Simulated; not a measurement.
# Li2O (111) on ZrC(111): work function and capacitance

Wanted: Δφ, ε and EOT of Li2O (111) on ZrC(111).

Main program and level: unnamed code; plane-wave DFT, PBEsol, built-in PAW, in the first sound run; inputs show where later runs differ.

This is a report of a sequence of runs, with most program output left out.

### 1. The starting structure

The cell holds 7 atoms: 4 Zr and 3 C. Cell: a = 3.267 Å, b = 3.267 Å, c = 26.253 Å, α = 90.0°, β = 90.0°, γ = 120.0°. Vacuum lies along c.

### 2. The bare metal

The metal alone, strained to the film's lattice, gives the work function from which the change is counted. The dipole correction removes the false field that a one-sided slab makes across the periodic vacuum, so each face gets a flat vacuum level of its own.

File input.yaml:

```yaml
crystal:
  lattice:
    - [3.26683333, 0.0, 0.0]
    - [-1.63341666, 2.82916065, 0.0]
    - [0.0, 0.0, 26.2532156102]
  atoms:
    - { symbol: Zr, position: [0.66666667, 0.33333333, 0.3428151482] }
    - { symbol: C, position: [0.0, 0.0, 0.3952100988] }
    - { symbol: Zr, position: [0.33333333, 0.66666667, 0.4476050494] }
    - { symbol: C, position: [0.66666667, 0.33333333, 0.5] }
    - { symbol: Zr, position: [0.0, 0.0, 0.5523949506] }
    - { symbol: C, position: [0.33333333, 0.66666667, 0.6047899012] }
    - { symbol: Zr, position: [0.66666667, 0.33333333, 0.6571848518] }
kpoints:
  mp_grid: { grid: [12, 12, 1] }
hamiltonian:
  xc: pbesol
scf:
  occupations: { method: fermi_dirac, width: 0.1 }
  convergence: { dr2_threshold: 1.0e-09 }
efield:
  axis: 3
  dipole_correction: true
  ramp_position: 0.97
  ramp_width: 0.06
relax:
  f_tol: 0.01
  max_steps: 90
  constraints: [{ sites: [0, 1, 2] }]
output:
  write_potential: true
  write_density: true
  volumetric_format: npy
```

Launch:

```bash
$ dft run input.yaml --threads 4 --pin off --max-ram 6144MiB --backend cpu --events-out ev --progress --plain --runs-dir out
```

It took 26 s on 4 threads of Arm Neoverse V1, shared host; peak memory 0.61 GiB.

Relaxation path:

| step | energy less that of the first step (eV) | largest force component (eV/Å) |
| --- | --- | --- |
| 1 | 0.0000 | 2.0260 |
| 2 | -0.2485 | 1.2619 |
| 3 | -0.2799 | 0.8664 |
| 4 | -0.3011 | 0.0638 |
| 5 | -0.3013 | 0.0218 |
| 6 | -0.3014 | 0.0006 |

The run keeps the 6 symmetry operations that it works with, so distortions that break them were not tested.

The atoms that moved most (Å):

| atom | dx | dy | dz | length |
| --- | --- | --- | --- | --- |
| Zr7 | 0.000 | 0.000 | -0.247 | 0.247 |
| Zr5 | 0.000 | 0.000 | -0.116 | 0.116 |
| C4 | 0.000 | 0.000 | -0.028 | 0.028 |

Numbers from this step:

```yaml
energy_at_zero_smearing: -17258.1913 eV
work_function_upper_face: 4.496 eV
work_function_lower_face: 4.404 eV
dipole_along_the_normal: -0.004682 e·Å
step_between_the_vacuum_levels: 0.09167 eV
```

Running mean over 2.751 and then 2.667 Å of the planar mean; the ramp of the sawtooth is left out. Table of electron's electrostatic potential energy less the Fermi level by z:

z (Å), electron's electrostatic potential energy less the Fermi level (eV) and a bar from the least value:
```
      3.5        4.4 ##############################
      4.0        4.4 ##############################
      4.5        4.4 ##############################
      5.0        4.3 ##############################
      5.5        4.1 #############################
      6.0        3.5 ############################
      6.5        2.3 ##########################
      7.0        0.5 ######################
      7.5       -1.7 ##################
      8.0       -4.0 #############
      8.5       -6.3 ########
      9.0       -8.0 #####
      9.5       -9.0 ###
     10.0       -9.5 ##
     10.5       -9.8 #
     11.0       -9.8 #
     11.5       -9.9 #
     12.0      -10.0 #
     12.5      -10.1 #
     13.0      -10.1 #
     13.5      -10.1 
     14.0      -10.2 
     14.5      -10.2 
     15.0      -10.3 
     15.5      -10.4 
     16.0      -10.3 
     16.5       -9.7 #
     17.0       -8.5 ####
     17.5       -6.7 #######
     18.0       -4.3 ############
     18.5       -1.8 #################
     19.0        0.5 ######################
     19.5        2.4 ##########################
     20.0        3.6 ############################
     20.5        4.1 #############################
     21.0        4.4 ##############################
     21.5        4.4 ##############################
     22.0        4.5 ##############################
     22.5        4.5 ##############################
     23.0        4.5 ##############################
```

The relaxation took 6 steps and lowered the energy by 0.30 eV; the largest force on the free atoms ends at 5.6e-4 eV/Å.

The work function of the upper face is 4.50 eV.

### 3. Film on the metal, relaxed, 10 atoms, units 1

System of this step: 1 unit of Li2O (111) on ZrC(111). The cell holds 10 atoms: 4 Zr, 3 C, 2 Li and 1 O. Its edges and angles: a = 3.267 Å, b = 3.267 Å, c = 30.132 Å, α = 90.0°, β = 90.0°, γ = 120.0°. Regions: metal, 7 atoms (4 Zr and 3 C); film, 3 atoms (2 Li and 1 O). Vacuum lies along c.

The structure is relaxed first, because levels and dipoles at a surface follow the positions of the outer atoms.

input.yaml, the sections that differ from step 2:

```yaml
crystal:
  lattice:
    - [3.26683333, 0.0, 0.0]
    - [-1.63341666, 2.82916065, 0.0]
    - [0.0, 0.0, 30.1320947321]
  atoms:
    - { symbol: Zr, position: [0.66666667, 0.33333333, 0.2986848435] }
    - { symbol: C, position: [0.0, 0.0, 0.3443350364] }
    - { symbol: Zr, position: [0.33333333, 0.66666667, 0.3899852292] }
    - { symbol: C, position: [0.66666667, 0.33333333, 0.435635422] }
    - { symbol: Zr, position: [0.0, 0.0, 0.4812856149] }
    - { symbol: C, position: [0.33333333, 0.66666667, 0.5269358077] }
    - { symbol: Zr, position: [0.66666667, 0.33333333, 0.5725860005] }
    - { symbol: Li, position: [3.3e-09, 0.9999999967, 0.6570540743] }
    - { symbol: O, position: [0.6666666633, 0.3333333367, 0.6791846154] }
    - { symbol: Li, position: [0.3333333333, 0.6666666667, 0.7013151565] }
# kpoints, hamiltonian, scf, efield, relax, output: as in step 2
```

The job ended after 81 s (4 threads; peak memory 0.71 GiB; 5.3 min of CPU time).

The steps of the relaxation:

| step | energy less that of the first step (eV) | largest force component (eV/Å) |
| --- | --- | --- |
| 1 | 0.0000 | 1.5226 |
| 2 | -0.1969 | 1.0094 |
| 3 | -0.2560 | 0.4119 |
| 4 | -0.3072 | 0.2861 |
| 5 | -0.3541 | 0.2902 |
| 6 | -0.3925 | 0.1656 |
| 7 | -0.4088 | 0.1702 |
| 8 | -0.4112 | 0.0888 |
| 9 | -0.4118 | 0.0143 |
| 10 | -0.4118 | 0.0024 |

The run keeps the 6 symmetry operations that it works with, so distortions that break them were not tested.

The atoms that moved most (Å):

| atom | dx | dy | dz | length |
| --- | --- | --- | --- | --- |
| O9 | 0.000 | 0.000 | -1.005 | 1.005 |
| Li10 | 0.000 | 0.000 | -0.836 | 0.836 |
| Li8 | 0.000 | 0.000 | -0.699 | 0.699 |
| Zr7 | 0.000 | 0.000 | -0.219 | 0.219 |
| Zr5 | 0.000 | 0.000 | -0.116 | 0.116 |
| C4 | 0.000 | 0.000 | -0.018 | 0.018 |
| C6 | 0.000 | 0.000 | 0.005 | 0.005 |

This step gave:

```yaml
energy_at_zero_smearing: -18227.8606 eV
work_function_upper_face: 2.943 eV
work_function_lower_face: 4.389 eV
dipole_along_the_normal: 0.07384 e·Å
step_between_the_vacuum_levels: -1.446 eV
```

Running mean over 2.751 and then 2.667 Å of the planar mean; the ramp of the sawtooth is left out. Table of electron's electrostatic potential energy less the Fermi level by z:

z (Å), electron's electrostatic potential energy less the Fermi level (eV) and a bar from the least value:
```
        4        4.4 ##############################
        5        4.3 ##############################
        6        3.5 ############################
        7        0.5 ######################
        8       -4.0 #############
        9       -8.0 ####
       10       -9.5 #
       11       -9.8 #
       12      -10.0 
       13      -10.1 
       14      -10.1 
       15      -10.1 
       16      -10.1 
       17       -9.3 ##
       18       -7.6 #####
       19       -5.9 #########
       20       -3.9 #############
       21       -1.6 ##################
       22        0.9 #######################
       23        2.3 ##########################
       24        2.8 ###########################
       25        2.9 ###########################
       26        2.9 ###########################
```

The relaxation took 10 steps and lowered the energy by 0.41 eV; the largest force on the free atoms ends at 0.0024 eV/Å.

The work function is now 2.94 eV, -1.55 eV from the bare metal.

### 4. Single point, 10 atoms, units 1, field 0.1 V/Å

A sawtooth potential applies the field, turning back in the middle of the vacuum. With the dipole correction the typed value is the field outside the slab. The induced dipole is small, so the SCF threshold is tight.

File input.yaml:

```yaml
crystal:
  lattice:
    - [3.2668333279, -2.9e-09, 0.0]
    - [-1.6334166614, 2.8291606533, 0.0]
    - [0.0, 0.0, 30.1320947321]
  atoms:
    - { symbol: Zr, position: [0.6666666667, 0.3333333333, 0.2986848435] }
    - { symbol: C, position: [0.0, 0.0, 0.3443350364] }
    - { symbol: Zr, position: [0.3333333333, 0.6666666667, 0.3899852292] }
    - { symbol: C, position: [0.6666666667, 0.3333333333, 0.4350269282] }
    - { symbol: Zr, position: [0.0, 0.0, 0.4774491281] }
    - { symbol: C, position: [0.3333333333, 0.6666666667, 0.5271182247] }
    - { symbol: Zr, position: [0.6666666667, 0.3333333333, 0.5653338873] }
    - { symbol: Li, position: [0.0, 1.0, 0.6338529586] }
    - { symbol: O, position: [0.6666666667, 0.3333333333, 0.6458226907] }
    - { symbol: Li, position: [0.3333333333, 0.6666666667, 0.6735654766] }
kpoints:
  mp_grid: { grid: [12, 12, 1] }
hamiltonian:
  xc: pbesol
scf:
  occupations: { method: fermi_dirac, width: 0.1 }
  convergence: { dr2_threshold: 1.0e-10 }
efield:
  axis: 3
  dipole_correction: true
  ramp_position: 0.97
  ramp_width: 0.06
  amplitude: 0.1
output:
  write_potential: true
  write_density: true
  volumetric_format: npy
```

Wall time 26 s (4 threads); peak memory 0.72 GiB; 1.7 min of CPU time.

This step gave:

```yaml
energy_at_zero_smearing: -18227.8723 eV
dipole_along_the_normal: 0.1584 e·Å
```

The dipole is 0.158 e·Å.

### 5. Atoms held, 10 atoms, units 1, field -0.1 V/Å

Changes to input.yaml since step 4:

```diff
@@ -28,3 +28,3 @@
   ramp_width: 0.06
-  amplitude: 0.1
+  amplitude: -0.1
 output:
```

Run time: 28 s. Hardware: 4 threads; peak memory 0.72 GiB; 1.8 min of CPU time.

Numbers from this step:

```
energy at zero smearing : -18227.8575 eV
dipole along the normal : -0.01108 e·Å
```

The dipole is -0.0111 e·Å.

### 6. Film on the metal, relaxed, 13 atoms, units 2

System of this step: 2 units of Li2O (111) on ZrC(111). The cell holds 13 atoms: 4 Zr, 3 C, 4 Li and 2 O. Cell: a = 3.267 Å, b = 3.267 Å, c = 32.799 Å, α = 90.0°, β = 90.0°, γ = 120.0°. Regions: metal, 7 atoms (4 Zr and 3 C); film, 6 atoms (4 Li and 2 O). Vacuum lies along c.

The next thickness, treated alike, to see whether the work function has settled and what the added layers screen.

File input.yaml:

```yaml
crystal:
  lattice:
    - [3.26683333, 0.0, 0.0]
    - [-1.63341666, 2.82916065, 0.0]
    - [0.0, 0.0, 32.7994529757]
  atoms:
    - { symbol: Zr, position: [0.66666667, 0.33333333, 0.2743948201] }
    - { symbol: C, position: [0.0, 0.0, 0.3163325908] }
    - { symbol: Zr, position: [0.33333333, 0.66666667, 0.3582703614] }
    - { symbol: C, position: [0.66666667, 0.33333333, 0.400208132] }
    - { symbol: Zr, position: [0.0, 0.0, 0.4421459026] }
    - { symbol: C, position: [0.33333333, 0.66666667, 0.4840836732] }
    - { symbol: Zr, position: [0.66666667, 0.33333333, 0.5260214438] }
    - { symbol: Li, position: [3.3e-09, 0.9999999967, 0.6036202989] }
    - { symbol: O, position: [0.6666666633, 0.3333333367, 0.6239511124] }
    - { symbol: Li, position: [0.3333333333, 0.6666666667, 0.6442819259] }
    - { symbol: Li, position: [0.6666666633, 0.3333333367, 0.6849435529] }
    - { symbol: O, position: [0.3333333333, 0.6666666667, 0.7052743664] }
    - { symbol: Li, position: [3.3e-09, 0.9999999967, 0.7256051799] }
kpoints:
  mp_grid: { grid: [12, 12, 1] }
hamiltonian:
  xc: pbesol
scf:
  occupations: { method: fermi_dirac, width: 0.1 }
  convergence: { dr2_threshold: 1.0e-09 }
efield:
  axis: 3
  dipole_correction: true
  ramp_position: 0.97
  ramp_width: 0.06
relax:
  f_tol: 0.01
  max_steps: 90
  constraints: [{ sites: [0, 1, 2] }]
output:
  dos: { projected: true, e_range: [-8, 6] }
  bader: true
  write_potential: true
  write_density: true
  volumetric_format: npy
  elf: true
```

It took 2.6 min on 4 threads; peak memory 0.95 GiB; 10 min of CPU time.

The steps of the relaxation:

| step | energy less that of the first step (eV) | largest force component (eV/Å) |
| --- | --- | --- |
| 1 | 0.0000 | 1.5002 |
| 2 | -0.1874 | 0.9758 |
| 3 | -0.2414 | 0.4748 |
| 4 | -0.2942 | 0.2090 |
| 5 | -0.3408 | 0.2010 |
| 6 | -0.3756 | 0.1549 |
| 7 | -0.3856 | 0.1210 |
| 8 | -0.3876 | 0.0855 |
| 9 | -0.3882 | 0.0395 |
| 10 | -0.3884 | 0.0027 |

Forces are held to the 6 operations that the run works with; a distortion that breaks them can't arise in this run.

The atoms that moved most (Å):

| atom | dx | dy | dz | length |
| --- | --- | --- | --- | --- |
| O12 | 0.000 | 0.000 | -0.931 | 0.931 |
| Li13 | 0.000 | 0.000 | -0.903 | 0.903 |
| O9 | 0.000 | 0.000 | -0.899 | 0.899 |
| Li10 | 0.000 | 0.000 | -0.882 | 0.882 |
| Li11 | 0.000 | 0.000 | -0.872 | 0.872 |
| Li8 | 0.000 | 0.000 | -0.677 | 0.677 |
| Zr7 | 0.000 | 0.000 | -0.218 | 0.218 |
| Zr5 | 0.000 | 0.000 | -0.116 | 0.116 |

The relaxed structure:

```cif
data_structure
_symmetry_space_group_name_H-M 'P 1'
_symmetry_Int_Tables_number 1
_cell_length_a 3.2668
_cell_length_b 3.2668
_cell_length_c 32.7995
_cell_angle_alpha 90.000
_cell_angle_beta 90.000
_cell_angle_gamma 120.000
_cell_volume 303.15
loop_
_atom_site_label
_atom_site_type_symbol
_atom_site_fract_x
_atom_site_fract_y
_atom_site_fract_z
_atom_site_occupancy
Zr1 Zr 0.66667 0.33333 0.27439 1
C2 C 0.00000 0.00000 0.31633 1
Zr3 Zr 0.33333 0.66667 0.35827 1
C4 C 0.66667 0.33333 0.39964 1
Zr5 Zr 0.00000 0.00000 0.43862 1
C6 C 0.33333 0.66667 0.48419 1
Zr7 Zr 0.66667 0.33333 0.51939 1
Li8 Li 0.00000 0.00000 0.58297 1
O9 O 0.66667 0.33333 0.59654 1
Li10 Li 0.33333 0.66667 0.61740 1
Li11 Li 0.66667 0.33333 0.65835 1
O12 O 0.33333 0.66667 0.67689 1
Li13 Li 0.00000 0.00000 0.69809 1
```

Numbers from this step:

```yaml
energy_at_zero_smearing: -19197.6878 eV
work_function_upper_face: 2.059 eV
work_function_lower_face: 4.387 eV
dipole_along_the_normal: 0.1189 e·Å
step_between_the_vacuum_levels: -2.328 eV
```

The density of states has structure finer than the step of the table below, so its rows give means over 0.25 eV, whole bins alone (the curve runs from -8 to 2 eV). Peaks (eV: height): -4.040: 19.2, -3.890: 22.5, -3.020: 13.4, -2.670: 17.9, -2.560: 13.7, -2.460: 14.1, 0.390: 17.8.

Density of states against energy, zero at the Fermi level; means over each step:

| energy (eV) | density of states (states/eV a cell) |
| --- | --- |
| -6.25 | 0 |
| -6.00 | 2.17 |
| -5.75 | 5.32 |
| -5.50 | 2.61 |
| -5.25 | 4.93 |
| -5.00 | 8.06 |
| -4.75 | 7.33 |
| -4.50 | 6.36 |
| -4.25 | 7.89 |
| -4.00 | 13.7 |
| -3.75 | 5.26 |
| -3.50 | 3.54 |
| -3.25 | 6.62 |
| -3.00 | 7.51 |
| -2.75 | 11.5 |
| -2.50 | 10.6 |
| -2.25 | 9.29 |
| -2.00 | 3.82 |
| -1.75 | 1.51 |
| -1.50 | 1.28 |
| -1.25 | 1.03 |
| -1.00 | 2.47 |
| -0.75 | 2.86 |
| -0.50 | 2.08 |
| -0.25 | 4.43 |
| 0.00 | 7.48 |
| 0.25 | 5.15 |
| 0.50 | 6.08 |
| 0.75 | 2.36 |
| 1.00 | 1.18 |
| 1.25 | 1.89 |
| 1.50 | 3.13 |
| 1.75 | 3.25 |

Projected DOS per atom over height of the atomic layer and energy from the Fermi level. Layers: Zr C Zr C Zr C Zr LiO Li Li O Li from below.

Ten even steps from '0' (0.00 states/eV) to '9' (4.22 states/eV), each cell a mean:
```
200000100000
100000000000
000000000000
400010300000
500000400000
200000100000
100000000000
000000000000
101100000000
233422200000
232435200000
131113100000
010000000070
111111110090
000000020040
000000040030
000000020010
000000020000
000000000000
000000000000
000000000000
000000000000
```
Columns: height of the atomic layer (Å) from 9 to 22.9 (not evenly spaced); rows upwards: energy from the Fermi level (eV) from -7.95 to 1.95.

Valence density in the ca plane at fractional y = 0.333, with atoms of Zr and C and O and Li within 0.2 Å of it. It is the smooth field of the valence electrons, not physical close to the nuclei.

Ten steps, logarithmic in the rise over the least value, from '0' (0.0 e/Å³) to '9' (6.7 e/Å³), each cell a mean:
```
33323334554333233466642235553212222110000000
32222346665432223688873357985337741100000000
42222356766432223788874368996359961100000000
32222345665432223688863357875336731100000000
33333334554333333456642234543212222210000000
44444433333444344433322112221112333210000000
44445543233454444433221111111112344321000000
44344433333444334433322122222112333210000000
```
Columns run along c (16.0 Å, from fractional 0.31 to 0.80 of the cell), rows up along a (3.3 Å). Atoms in or near the plane, at fractional coordinates: C at (0.40, 0.67), Zr at (0.52, 0.67), O at (0.60, 0.67), Li at (0.66, 0.67).

Electrostatic potential energy in the ca plane at fractional y = 0.333, with atoms of Zr and C and O and Li within 0.2 Å of it. With pseudopotentials it is smooth inside the atoms' cores, unlike the true potential.

Ten even steps from '0' (-63 eV) to '9' (8 eV), each cell a mean:
```
99999999999999999876457999998998899899998655
99999999999999999851004899999963379999986200
99999999999999999740003799999950069999985000
99999999999999999862015899999973479999986201
99999999999999999986568999988998898899998756
99999999999999999998889999877899988788999988
99999999999999999999999998877889987778999999
99999999999999999998889999887899988788999988
```
Columns run along c (16.0 Å, from fractional 0.05 to 0.54 of the cell; values clipped at the 3rd and 97th percentile), rows up along a (3.3 Å). Atoms in or near the plane, at fractional coordinates: Zr at (0.27, 0.67), C at (0.40, 0.67), Zr at (0.52, 0.67).

ELF in the ca plane at fractional y = 0.333, with atoms of Zr and C and O and Li within 0.2 Å of it. It is the smooth field of the valence electrons, not physical close to the nuclei.

Ten even steps from '0' (0.02) to '9' (0.96), each cell a mean:
```
11147874211232256520257875100022210000012222
12577567522211676851377787216400000000012222
23675047632212751761486477239920000000012222
12477577421211676751378787205300000000012222
11146764111343245420257764100123210000012222
12212421221366421121112220013565310000012221
23311111332367632232000000014675310000012221
12113431221366321111112321013565310000012221
```
Columns run along c (16.0 Å, from fractional 0.35 to 0.83 of the cell), rows up along a (3.3 Å). Atoms in or near the plane, at fractional coordinates: C at (0.40, 0.67), Zr at (0.52, 0.67), O at (0.60, 0.67), Li at (0.66, 0.67).

The relaxation took 10 steps and lowered the energy by 0.39 eV; the largest force on the free atoms ends at 0.0027 eV/Å.

The work function is now 2.06 eV, -2.44 eV from the bare metal.

### 7. Single point, 13 atoms, units 2, field 0.1 V/Å

File input.yaml:

```yaml
crystal:
  lattice:
    - [3.2668333279, -2.9e-09, 0.0]
    - [-1.6334166614, 2.8291606533, 0.0]
    - [0.0, 0.0, 32.7994529757]
  atoms:
    - { symbol: Zr, position: [0.6666666667, 0.3333333333, 0.2743948201] }
    - { symbol: C, position: [0.0, 0.0, 0.3163325908] }
    - { symbol: Zr, position: [0.3333333333, 0.6666666667, 0.3582703614] }
    - { symbol: C, position: [0.6666666667, 0.3333333333, 0.3996389908] }
    - { symbol: Zr, position: [0.0, 0.0, 0.4386238764] }
    - { symbol: C, position: [0.3333333333, 0.6666666667, 0.4841932271] }
    - { symbol: Zr, position: [0.6666666667, 0.3333333333, 0.5193856823] }
    - { symbol: Li, position: [0.0, 1.0, 0.5829741177] }
    - { symbol: O, position: [0.6666666667, 0.3333333333, 0.5965375228] }
    - { symbol: Li, position: [0.3333333333, 0.6666666667, 0.6174035156] }
    - { symbol: Li, position: [0.6666666667, 0.3333333333, 0.6583501008] }
    - { symbol: O, position: [0.3333333333, 0.6666666667, 0.6768918001] }
    - { symbol: Li, position: [0.0, 1.0, 0.6980881019] }
kpoints:
  mp_grid: { grid: [12, 12, 1] }
hamiltonian:
  xc: pbesol
scf:
  occupations: { method: fermi_dirac, width: 0.1 }
  convergence: { dr2_threshold: 1.0e-10 }
efield:
  axis: 3
  dipole_correction: true
  ramp_position: 0.97
  ramp_width: 0.06
  amplitude: 0.1
output:
  write_potential: true
  write_density: true
  volumetric_format: npy
```

Run time: 35 s. Hardware: 4 threads; peak memory 0.91 GiB; 2.3 min of CPU time.

The dipole is 0.222 e·Å.

### 8. Single point, 13 atoms, units 2, field -0.1 V/Å

Changes to input.yaml since step 7:

```diff
@@ -31,3 +31,3 @@
   ramp_width: 0.06
-  amplitude: 0.1
+  amplitude: -0.1
 output:
```

Wall time 38 s (4 threads); peak memory 0.92 GiB.

The dipole is 0.0152 e·Å.

(Part 1 of 2 ends here.)

[Logs are printed without paths, hosts, clocks, repeated set-up lines and the standing remarks that a program may print on its own settings, such as how far it seeks lower states.]

[Hosts, paths, dates, database ids (printed as entryN), source tags and the programs' standing remarks are cut or masked in the printed files.]

[Maps of the electrostatic potential energy from the program leave out the sawtooth potential of an applied field or a dipole correction, so their vacuum need not be flat; planar profiles and work functions include it.]
